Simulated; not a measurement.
Computed results, one entry a study.

**LiBe6Si (built on the sites of a database entry of LiCa6Ge): from the cell to its phonons**

Symmetry: Fm-3m, No. 225, cubic system. Conventional cell: a = 6.691 Å, b = 6.691 Å, c = 6.691 Å, α = 90.00°, β = 90.00°, γ = 90.00°. Li has 12 Be at 2.37 Å nearest. Be has 8 Be at 2.37 Å and 2 Li at 2.37 Å and 2 Si at 2.37 Å nearest. Nearest to Si lie 12 Be at 2.37 Å. Farther neighbours are not listed.

```xyz
8
Lattice="0.0000 3.3457 3.3457 3.3457 0.0000 3.3457 3.3457 3.3457 0.0000" Properties=species:S:1:pos:R:3 pbc="T T T"
Li    3.3457    3.3457    3.3457
Be    0.0000    1.6728    1.6728
Be    1.6728    1.6728    3.3457
Be    3.3457    1.6728    1.6728
Be    1.6728    1.6728    0.0000
Be    1.6728    0.0000    1.6728
Be    1.6728    3.3457    1.6728
Si    0.0000    0.0000    0.0000
```

* method: DFT PBEsol, scalar-relativistic, plane waves, norm-conserving pseudopotentials
* program: unnamed code
* settings of one run: cutoff 1197.3 eV, 12×12×12 k-mesh, 2×2×2 q-mesh, Methfessel-Paxton occupations, smearing width 0.2 eV
* cost: 5 runs, 18 min in all on 8 threads of Arm Neoverse V2, shared host (the runs of this entry)
* notes: The structure was built from a prototype and need not be the compound’s stable phase. The program’s warnings: eigensolver not converged. With no gap, or one that is small against the smearing, the frequencies hang on the k mesh and the smearing, most of all near Kohn anomalies. The phonon runs are without spin polarisation, although the cell has an odd electron count. A phonon run warned that its eigensolver left some bands unconverged in a pass. The starting cell was built on a prototype and not taken from a measurement, so the phase need not exist. These are harmonic frequencies at zero temperature: anharmonic shifts, linewidths and thermal expansion are left out.
* space group after relaxation (within 0.01 Å): Fm-3m
* volume per atom: 9.36 Å³
* electronic character: no gap on this mesh
* highest optical mode at the zone centre (no LO-TO term): 622 cm⁻¹
* lowest optical zone-centre mode: 236 cm⁻¹
* lowest mode on the q mesh (acoustic modes at Γ apart): 158 cm⁻¹
* highest frequency on the path or at a solved wavevector: 622 cm⁻¹
* zero-point energy per atom: 68.5 meV
* heat capacity at 300 K: 19.1 J/(mol atoms K)
* vibrational entropy at 300 K: 15.8 J/(mol atoms K)
* Debye temperature (second moment): 723 K
* imaginary modes on the 2×2×2 q mesh: none

The structure is a minimum as far as tested: no mode is imaginary at the 3 irreducible wavevectors of the 2×2×2 mesh, and the softest away from the acoustic zeros lies at 158 cm⁻¹. The optical modes at Γ span 236 to 622 cm⁻¹.

[Logs are printed without paths, hosts, clocks, repeated set-up lines and the standing remarks that a program may print on its own settings, such as how far it seeks lower states.]

[Hosts, paths, dates, database ids (printed as entryN), source tags and the programs' standing remarks are cut or masked in the printed files.]
